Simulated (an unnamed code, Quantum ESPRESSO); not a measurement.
# Work function of Ir(100), 5 layers, one monolayer of Au on hollow sites, part 2 of 9

Aim: the work function of each face of Ir(100), 5 layers, one monolayer of Au on hollow sites, and how it moves with functional, pseudopotentials and boundary condition.

Quantum ESPRESSO 7.5; plane-wave DFT, PBE, GBRV ultrasoft pseudopotentials; geometry and cross-check by the unnamed code with PAW datasets.

So far. Step 2 (Relaxation with the unnamed code): The relaxation lowers the energy by 22 meV an atom. Held were the atoms numbered 1, 2 and 3; the forces quoted are those on the free ones.

## Step 3: Self-consistent run

The two faces differ, so the slab has a dipole. tefield with eamp = 0 and dipfield cancel the false field of the periodic images; the ramp (emaxpos, eopreg) must lie in the vacuum. pw.x drops all symmetry for this, which costs k-points.

Level of this step: plane-wave DFT, PBE, GBRV ultrasoft pseudopotentials (Quantum ESPRESSO 7.5).

scf.in

```
&control
  prefix = 'scf'
  outdir = './out'
  pseudo_dir = './pseudo'
  calculation = 'scf'
  tprnfor = .true.
  tefield = .true.
  dipfield = .true.
/
&system
  ibrav = 0
  nat = 6
  ntyp = 2
  ecutwfc = 40
  ecutrho = 200
  occupations = 'smearing'
  smearing = 'mv'
  degauss = 0.02
  edir = 3
  emaxpos = 0.97
  eopreg = 0.04
  eamp = 0.0
/
&electrons
  conv_thr = 1e-07
  mixing_beta = 0.4
  electron_maxstep = 120
  mixing_mode = 'local-TF'
/
ATOMIC_SPECIES
  Ir  192.2170  ir_pbe_v1.2.uspp.F.UPF
  Au  196.9666  au_pbe_v1.uspp.F.UPF
CELL_PARAMETERS angstrom
  2.71529003980000 0.00000000000000 0.00000000000000
  0.00000000000000 2.71529003980000 0.00000000000000
  0.00000000000000 0.00000000000000 26.68000000000000
ATOMIC_POSITIONS crystal
  Ir  0.000000000000 0.000000000000 0.311094452800
  Ir  0.500000000000 0.500000000000 0.383058470800
  Ir  0.000000000000 0.000000000000 0.455022488800
  Ir  0.500000000000 0.500000000000 0.529330045067
  Ir  0.000000000000 -0.000000000000 0.599251044174
  Au  0.500000000000 0.500000000000 0.681343237811
K_POINTS automatic
  10 10 1 0 0 0
```

Command:

```sh
$ OMP_NUM_THREADS=1 mpirun -n 4 pw.x -nk 4 -in scf.in > scf.out
```

Log:

```text
Program PWSCF v.7.5 starts
[citation notice left out]

     Parallel version (MPI & OpenMP), running on       4 processor cores
     Number of MPI processes:                 4
     Threads/MPI process:                     1

     MPI processes distributed on     1 nodes
[...]
Current dimensions of program PWSCF are:
     Max number of different atomic species (ntypx) = 10
     Max number of k-points (npk) =  40000
     Max angular momentum in pseudopotentials (lmaxx) =  4
     Presently no symmetry can be used with electric field

     K-points division:     npool     =       4
     Subspace diagonalization in iterative solution of the eigenvalue problem:
     a serial algorithm will be used

     G-vector sticks info
     --------------------
     sticks:   dense  smooth     PW     G-vecs:    dense   smooth      PW
     Sum         421     341    109                63583    45511    8319

     Using Slab Decomposition

     bravais-lattice index     =            0
     lattice parameter (alat)  =       5.1312  a.u.
     unit-cell volume          =    1327.4399 (a.u.)^3
     number of atoms/cell      =            6
     number of atomic types    =            2
     number of electrons       =        86.00
     number of Kohn-Sham states=           52
     kinetic-energy cutoff     =      40.0000  Ry
     charge density cutoff     =     200.0000  Ry
     scf convergence threshold =      1.0E-07
     mixing beta               =       0.4000
     number of iterations used =            8  local-TF  mixing
     Exchange-correlation= SLA  PW   PBE  PBE
                           (   1   4   3   4   0   0   0)

     celldm(1)=   5.131155  celldm(2)=   0.000000  celldm(3)=   0.000000
     celldm(4)=   0.000000  celldm(5)=   0.000000  celldm(6)=   0.000000

     crystal axes: (cart. coord. in units of alat)
               a(1) = (   1.000000   0.000000   0.000000 )
               a(2) = (   0.000000   1.000000   0.000000 )
               a(3) = (   0.000000   0.000000   9.825838 )

     reciprocal axes: (cart. coord. in units 2 pi/alat)
               b(1) = (  1.000000  0.000000  0.000000 )
               b(2) = (  0.000000  1.000000  0.000000 )
               b(3) = (  0.000000  0.000000  0.101772 )

     PseudoPot. # 1 for Ir read from file:
     ./pseudo/ir_pbe_v1.2.uspp.F.UPF
     Pseudo is Ultrasoft + core correction, Zval = 15.0
     Generated by new atomic code, or converted to UPF format
     Using radial grid of  983 points,  7 beta functions with:
                l(1) =   0
                l(2) =   0
                l(3) =   1
                l(4) =   1
                l(5) =   1
                l(6) =   2
                l(7) =   2
     Q(r) pseudized with  8 coefficients,  rinner =    1.400   1.400   1.400
                                                       1.400   1.400

     PseudoPot. # 2 for Au read from file:
     ./pseudo/au_pbe_v1.uspp.F.UPF
     Pseudo is Ultrasoft + core correction, Zval = 11.0
     Generated by new atomic code, or converted to UPF format
     Using radial grid of  985 points,  7 beta functions with:
                l(1) =   0
                l(2) =   0
                l(3) =   1
                l(4) =   1
                l(5) =   2
                l(6) =   2
                l(7) =   3
     Q(r) pseudized with  6 coefficients,  rinner =    1.900   1.900   1.900
                                                       1.900   1.900   1.900
                                                       1.900

     atomic species   valence    mass     pseudopotential
     Ir               15.00   192.21700     Ir( 1.00)
     Au               11.00   196.96660     Au( 1.00)

     No symmetry found

   Cartesian axes

     site n.     atom                  positions (alat units)
         1        Ir     tau(   1) = (   0.0000000   0.0000000   3.0567637  )
         2        Ir     tau(   2) = (   0.5000000   0.5000000   3.7638705  )
         3        Ir     tau(   3) = (   0.0000000   0.0000000   4.4709773  )
         4        Ir     tau(   4) = (   0.5000000   0.5000000   5.2011113  )
         5        Ir     tau(   5) = (   0.0000000   0.0000000   5.8881437  )
         6        Au     tau(   6) = (   0.5000000   0.5000000   6.6947683  )

     number of k points=    52  Marzari-Vanderbilt smearing, width (Ry)=  0.0200
                       cart. coord. in units 2pi/alat
        k(    1) = (   0.0000000   0.0000000   0.0000000), wk =   0.0200000
        k(    2) = (   0.0000000   0.1000000   0.0000000), wk =   0.0400000
        k(    3) = (   0.0000000   0.2000000   0.0000000), wk =   0.0400000
        k(    4) = (   0.0000000   0.3000000   0.0000000), wk =   0.0400000
        k(    5) = (   0.0000000   0.4000000   0.0000000), wk =   0.0400000
        k(    6) = (   0.0000000  -0.5000000   0.0000000), wk =   0.0200000
        k(    7) = (   0.1000000   0.0000000   0.0000000), wk =   0.0400000
        k(    8) = (   0.1000000   0.1000000   0.0000000), wk =   0.0400000
        k(    9) = (   0.1000000   0.2000000   0.0000000), wk =   0.0400000
        k(   10) = (   0.1000000   0.3000000   0.0000000), wk =   0.0400000
[...]
k(   52) = (  -0.5000000  -0.5000000   0.0000000), wk =   0.0200000

     Dense  grid:    63583 G-vectors     FFT dimensions: (  24,  24, 240)

     Smooth grid:    45511 G-vectors     FFT dimensions: (  24,  24, 216)

     Check: negative core charge=   -0.000003

     Initial potential from superposition of free atoms

     starting charge      83.4997, renormalised to      86.0000

     negative rho (up, down):  1.810E+00 0.000E+00

     Adding external electric field

     Computed dipole along edir(3) :
        Dipole               -3.7482 Ry au,         -9.5270 Debye
        Dipole field         -0.0355 Ry au,

        Potential amp.        3.4348 Ry
        Total length         48.4012 bohr

     Starting wfcs are   69 randomized atomic wfcs

     Self-consistent Calculation

     iteration #  1     ecut=    40.00 Ry     beta= 0.40
     Davidson diagonalization with overlap
     ethr =  1.00E-02,  avg # of iterations = 10.8

     negative rho (up, down):  2.355E+00 0.000E+00

     Adding external electric field

     Computed dipole along edir(3) :
        Dipole               24.8193 Ry au,         63.0844 Debye
[...]
negative rho (up, down):  1.554E+00 0.000E+00

[...]
Dipole                0.0135 Ry au,          0.0342 Debye
[...]
total energy              =   -1023.72387977 Ry
     estimated scf accuracy    <       0.00404105 Ry

     iteration # 57     ecut=    40.00 Ry     beta= 0.40
[...]
negative rho (up, down):  1.553E+00 0.000E+00

[...]
Dipole                0.0190 Ry au,          0.0484 Debye
[...]
total energy              =   -1023.72388476 Ry
     estimated scf accuracy    <       0.00023131 Ry

     iteration # 58     ecut=    40.00 Ry     beta= 0.40
[...]
negative rho (up, down):  1.553E+00 0.000E+00

[...]
Dipole                0.0248 Ry au,          0.0631 Debye
[...]
total energy              =   -1023.72387896 Ry
     estimated scf accuracy    <       0.00012625 Ry

     iteration # 59     ecut=    40.00 Ry     beta= 0.40
[...]
negative rho (up, down):  1.552E+00 0.000E+00

[...]
Dipole                0.0244 Ry au,          0.0621 Debye
[...]
total energy              =   -1023.72388062 Ry
     estimated scf accuracy    <       0.00028445 Ry

     iteration # 60     ecut=    40.00 Ry     beta= 0.40
[...]
negative rho (up, down):  1.552E+00 0.000E+00

[...]
Dipole                0.0246 Ry au,          0.0626 Debye
[...]
total energy              =   -1023.72388245 Ry
     estimated scf accuracy    <       0.00000019 Ry

     iteration # 61     ecut=    40.00 Ry     beta= 0.40
[...]
negative rho (up, down):  1.552E+00 0.000E+00

[...]
Dipole                0.0247 Ry au,          0.0627 Debye
[...]
total energy              =   -1023.72388253 Ry
     estimated scf accuracy    <       0.00000217 Ry

     iteration # 62     ecut=    40.00 Ry     beta= 0.40
[...]
negative rho (up, down):  1.552E+00 0.000E+00

[...]
Dipole                0.0254 Ry au,          0.0646 Debye
[...]
End of self-consistent calculation

          k = 0.0000 0.0000 0.0000 (  5709 PWs)   bands (ev):

   -42.7107 -42.5408 -42.3460 -42.3460 -42.2443 -42.2443 -42.2061 -42.0795
   -42.0795 -41.8981 -41.7575 -41.7575 -41.5026 -41.4464 -41.4464  -3.2196
    -2.0999  -0.7584  -0.3435   0.2548   0.2675   0.3753   0.7847   1.2711
     1.9573   2.8582   3.3139   3.5414   3.7427   3.7427   4.3075   4.3075
     4.7554   4.8765   4.8765   5.2070   5.5684   5.8052   6.0722   6.0936
     6.0936   6.3097   6.6954   7.4410   7.4882   7.4882   7.7149   7.9846
     8.2437   8.4277   8.4277   8.7757

          k = 0.0000 0.1000 0.0000 (  5669 PWs)   bands (ev):

   -42.6980 -42.5486 -42.3878 -42.3396 -42.3088 -42.2384 -42.1783 -42.1209
   -42.0797 -41.8951 -41.7940 -41.7555 -41.5000 -41.4838 -41.4438  -2.9367
    -1.8505  -0.5451  -0.1291   0.4620   0.4817   0.5852   0.9826   1.4394
     2.0829   2.9148   3.3745   3.4870   3.6840   3.8221   4.0965   4.1831
     4.3096   4.8007   4.8065   5.2770   5.3978   5.6968   5.7476   5.9179
     6.1541   6.5497   6.7647   6.7932   6.9158   7.5287   7.7115   7.8354
     8.0819   8.5009   9.0140  10.4368

          k = 0.0000 0.2000 0.0000 (  5636 PWs)   bands (ev):

   -42.6691 -42.5874 -42.4853 -42.4118 -42.3226 -42.2223 -42.2106 -42.1738
   -42.0812 -41.9057 -41.8724 -41.7502 -41.5834 -41.4909 -41.4369  -2.1621
    -1.2341  -0.1644   0.2698   0.8124   0.9039   1.1679   1.7303   2.1536
     2.5929   2.9733   3.1061   3.4427   3.6769   3.8301   3.8662   4.0154
     4.2153   4.2503   4.5927   4.9717   5.1378   5.2075   5.4334   5.6772
     6.1369   6.2063   6.3724   6.6778   7.0983   7.3688   7.6626   8.2104
     8.3912   8.5178  10.4798  12.1606

          k = 0.0000 0.3000 0.0000 (  5640 PWs)   bands (ev):

   -42.6911 -42.6560 -42.5581 -42.5185 -42.3014 -42.2842 -42.1998 -42.1973
   -42.0857 -41.9944 -41.8864 -41.7438 -41.6994 -41.4837 -41.4284  -1.1335
    -0.6379  -0.0279   0.5030   1.0800   1.1457   2.0400   2.4951   2.7760
     2.8925   3.1617   3.4302   3.5458   3.7614   3.7935   4.0117   4.0427
     4.0743   4.1961   4.3670   4.6386   4.7794   4.8892   5.1187   5.7478
     5.9630   6.3313   6.7502   6.9721   7.1645   7.7599   7.8211   8.0343
     8.2380   9.6284  11.7853  13.2363

          k = 0.0000 0.4000 0.0000 (  5654 PWs)   bands (ev):

   -42.7820 -42.7085 -42.6426 -42.5304 -42.3179 -42.2842 -42.2270 -42.1775
   -42.0935 -42.0643 -41.8899 -41.7881 -41.7386 -41.4789 -41.4216  -0.4331
    -0.4016   0.1342   0.4915   1.2140   1.4630   2.3014   2.5889   2.8521
     2.9394   3.2192   3.3988   3.6957   3.7251   3.7958   3.8935   4.1100
     4.3337   4.3923   4.5599   4.5624   4.9844   5.5153   5.6352   6.1716
     6.2851   6.6500   7.2979   7.4393   7.7158   7.9799   8.0752   8.3783
     8.5124  10.4005  11.6088  11.7295

          k = 0.0000-0.5000 0.0000 (  5662 PWs)   bands (ev):

   -42.8191 -42.7302 -42.6871 -42.5252 -42.3243 -42.2776 -42.2400 -42.1670
   -42.0986 -42.0891 -41.8913 -41.8207 -41.7366 -41.4773 -41.4190  -0.3974
    -0.3546   0.3509   0.4840   1.3321   1.5041   2.4455   2.5636   2.9215
     3.0882   3.1346   3.3779   3.4807   3.6008   3.6932   3.8344   3.9839
     4.3360   4.3709   4.7196   4.8022   5.0340   5.5324   6.4281   6.5550
     6.8206   7.1233   7.4596   7.4870   7.8836   8.0523   8.2768   9.3396
     9.6574   9.9953  10.2303  10.8164

[...]
the Fermi energy is     7.2624 ev

!    total energy              =   -1023.72388253 Ry
     estimated scf accuracy    <       0.00000002 Ry
     smearing contrib. (-TS)   =       0.00107124 Ry
     internal energy E=F+TS    =   -1023.72495377 Ry

     The total energy is F=E-TS. E is the sum of the following terms:
     one-electron contribution =   -9874.84709434 Ry
     hartree contribution      =    4971.13053651 Ry
     xc contribution           =    -314.11898075 Ry
     ewald contribution        =    4194.11057870 Ry
     electric field correction =       0.00000612 Ry

     convergence has been achieved in  62 iterations

     negative rho (up, down):  1.552E+00 0.000E+00

     Forces acting on atoms (cartesian axes, Ry/au):

     atom    1 type  1   force =    -0.00000008    0.00000023    0.02602342
     atom    2 type  1   force =    -0.00000005    0.00000026   -0.03994435
     atom    3 type  1   force =    -0.00000001    0.00000034    0.01401966
     atom    4 type  1   force =    -0.00000004    0.00000037    0.00102169
     atom    5 type  1   force =     0.00000016    0.00000035   -0.00105422
     atom    6 type  2   force =     0.00000002   -0.00000155   -0.00006621

     Total force =     0.049714     Total SCF correction =     0.001180

[...]
=------------------------------------------------------------------------------=
   JOB DONE.
=------------------------------------------------------------------------------=
[key lines of the parts left out:]
Dipole field          0.0002 Ry au,
```

Numbers from this step:

```
free energy             : -13928.4730 eV
Fermi energy            : 7.262 eV
dipole along the normal : 0.01345 e·Å
```

The run needed 62 iterations to bring the estimated error under 1e-07 Ry; the largest force on any atom, held or free, is 1.03 eV/Å.

## Step 4: Electrostatic potential

plot_num = 11 writes the bare and Hartree potential. It leaves out exchange and correlation, which fade slowly, so it flattens close to the surface.

pot.in

```
&inputpp
  prefix = 'scf'
  outdir = './out'
  filplot = 'pot.dat'
  plot_num = 11
/
```

Command:

```sh
$ OMP_NUM_THREADS=1 mpirun -n 4 pp.x -in pot.in > pot.out
```

Log:

```text
[banner, memory and clock lines left out]
Program POST-PROC v.7.5 starts

          URL

     ./out/scf.save/

     IMPORTANT: XC functional enforced from input :
     Exchange-correlation= PBE
                           (   1   4   3   4   0   0   0)
     Any further DFT definition will be discarded
     Please, verify this is what you really want

     Check: negative core charge=   -0.000003

     negative rho (up, down):  1.552E+00 0.000E+00

     Adding external electric field

     Computed dipole along edir(3) :
        Dipole                0.0254 Ry au,          0.0646 Debye
        Dipole field          0.0002 Ry au,

        Potential amp.       -0.0233 Ry
        Total length         48.4012 bohr

     Calling punch_plot, plot_num =  11

     Adding external electric field

     Computed dipole along edir(3) :
        Dipole                0.0254 Ry au,          0.0646 Debye
        Dipole field          0.0002 Ry au,

        Potential amp.       -0.0233 Ry
        Total length         48.4012 bohr

     Writing data to file  pot.dat
     Message from routine chdens:
     namelist plot not found or invalid, exiting
```

Read from the output:

```
work function of the upper face                                       : 5.226 eV
slope of the potential above                                          : 1.29e-4 eV/Å
upper vacuum line continued to the top atoms, over the Fermi level    : 5.225 eV
work function of the lower face                                       : 5.556 eV
slope of the potential below                                          : -1.38e-4 eV/Å
lower vacuum line continued to the bottom atoms, over the Fermi level : 5.555 eV
```

Electrostatic potential energy of an electron, with the sawtooth; zero at the Fermi level. Table of potential energy, planar mean by z:

z (Å), potential energy, planar mean (eV) and a bar from the least value:
```
      0.0        5.5 ##############################
      0.5        5.6 ##############################
      1.0        5.6 ##############################
      1.5        5.6 ##############################
      2.0        5.6 ##############################
      2.5        5.6 ##############################
      3.0        5.6 ##############################
      3.5        5.6 ##############################
      4.0        5.6 ##############################
      4.5        5.6 ##############################
      5.0        5.5 ##############################
      5.5        5.5 ##############################
      6.0        5.4 ##############################
      6.5        5.0 #############################
      7.0        3.4 ############################
      7.5       -2.8 #####################
      8.0      -18.8 ####
      8.5      -20.9 ##
      9.0       -7.3 ################
      9.5       -7.2 ################
     10.0      -21.3 #
     10.5      -20.1 ###
     11.0       -6.1 ##################
     11.5       -9.6 ##############
     12.0      -22.3 
     12.5      -18.1 #####
     13.0       -4.3 ###################
     13.5      -10.0 ##############
     14.0      -22.6 
     14.5      -17.9 #####
     15.0       -5.1 ###################
     15.5      -14.3 #########
     16.0      -22.7 
     16.5      -12.9 ##########
     17.0       -1.2 #######################
     17.5       -2.1 ######################
     18.0       -1.9 ######################
     18.5       -2.1 ######################
     19.0       -0.3 ########################
     19.5        3.6 ############################
     20.0        4.8 #############################
     20.5        5.1 ##############################
     21.0        5.2 ##############################
     21.5        5.2 ##############################
     22.0        5.2 ##############################
     22.5        5.2 ##############################
     23.0        5.2 ##############################
     23.5        5.2 ##############################
     24.0        5.2 ##############################
     24.5        5.2 ##############################
     25.0        5.2 ##############################
     25.5        5.2 ##############################
     26.0        5.3 ##############################
     26.5        5.4 ##############################
```

Electrostatic potential energy in the ca plane at fractional y = 0.500, with atoms of Ir and Au within 0.2 Å of it. With pseudopotentials it is smooth inside the atoms' cores, unlike the true potential.

Values in eV, 5 rows by 16 columns, each cell a mean:
```
 -3 -14  -2  -1  -5 -13  -1  -1  -1  -5   2   5   5   5   5   5
-22 -66  -7   1 -28 -63  -5   2  -4  -2  -1   5   5   5   5   5
-31 -80 -11   2 -38 -77  -7   2  -4   3  -2   5   5   5   5   5
-13 -45  -4   0 -17 -43  -3   1  -4  -6   0   5   5   5   5   5
 -1  -5  -1  -2  -1  -5  -1  -1   0  -3   3   5   5   5   5   5
```
Columns run along c (16.0 Å, from fractional 0.34 to 0.94 of the cell; values clipped at the 3rd and 97th percentile), rows up along a (2.7 Å). Atoms in or near the plane, at fractional coordinates: Ir at (0.38, 0.50), Ir at (0.53, 0.50), Au at (0.68, 0.50).

The vacuum is flat to 0.1 meV/Å, so its level is well defined. Inside the slab the curve depends on the local part of the pseudopotentials; only the vacuum level has a meaning of its own.

(Continued in part 3 of 9.)

[Logs are printed without paths, hosts, clocks, repeated set-up lines and the standing remarks that a program may print on its own settings, such as how far it seeks lower states.]

[Hosts, paths, dates, database ids (printed as entryN), source tags and the programs' standing remarks are cut or masked in the printed files.]

[Maps of the electrostatic potential energy from the unnamed code leave out the sawtooth potential of an applied field or a dipole correction, so their vacuum need not be flat; planar profiles and work functions include it.]
